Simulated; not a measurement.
CF/CF (chair bilayer), computed twice by G0W0.

The cell holds 8 atoms: 4 C and 4 F. Cell: a = 2.578 Å, b = 2.578 Å, c = 41.400 Å, α = 90.0°, β = 90.0°, γ = 120.0°. Regions: layer 1 (CF), 4 atoms (2 C and 2 F); layer 2 (CF), 4 atoms (2 C and 2 F). Vacuum lies along c.

```xyz
8
Lattice="2.5775 0.0000 0.0000 -1.2888 2.2322 0.0000 0.0000 0.0000 41.4000" Properties=species:S:1:pos:R:3
C     0.0000    1.4881   18.0141
C     1.2888    0.7441   17.5209
F     0.0000    1.4881   19.3773
F     1.2888    0.7441   16.1574
C     1.2888    0.7441   23.8791
C     0.0000    0.0000   23.3859
F     1.2888    0.7441   25.2426
F     0.0000    0.0000   22.0227
```

The structure was relaxed with PBEsol-D3(BJ). The runs that relaxed it are not among those shown.

The first (start PBEsol, 6×6×1 mesh, 220 empty bands, screening to 55 eV, PAW set soft_1 files; 4 threads of Arm Neoverse V2, shared host) gave, on its mesh: starting gap 2.95 eV, G0W0 gap 6.27 eV, mean of 1 + 4πα/V (set by the cell height) 1.47, 25 s.

The second gave: starting gap 2.95 eV, G0W0 gap 6.64 eV, mean of 1 + 4πα/V (set by the cell height) 1.47, 10 s.

What was changed in the input? Choose among start, files, mesh, bands and cutoff, frequency model or another key.

Changed: empty bands from 220 to 88 and screening cutoff (eV) from 55.0 to 30. The starting gap stayed, which rules out the functional and points to the GW step. Other changes could give like numbers; this is the one that was made.

Limits: not at the basis limit; coarse mesh for a sheet.

[Paths, hosts, dates, memory and timing lines, banners, echoed tables and standing remarks are left out of the program output.]

[Logs are printed without paths, hosts, clocks, repeated set-up lines and the standing remarks that a program may print on its own settings, such as how far it seeks lower states.]

[Runs of the session that timed out or met a known fault of the program may be left out.]

[Cells called generated may have been cut or substituted from an entry of the Crystallography Open Database or the Materials Project.]

[Hosts, paths, dates, database ids (printed as entryN), source tags and the programs' standing remarks are cut or masked in the printed files.]
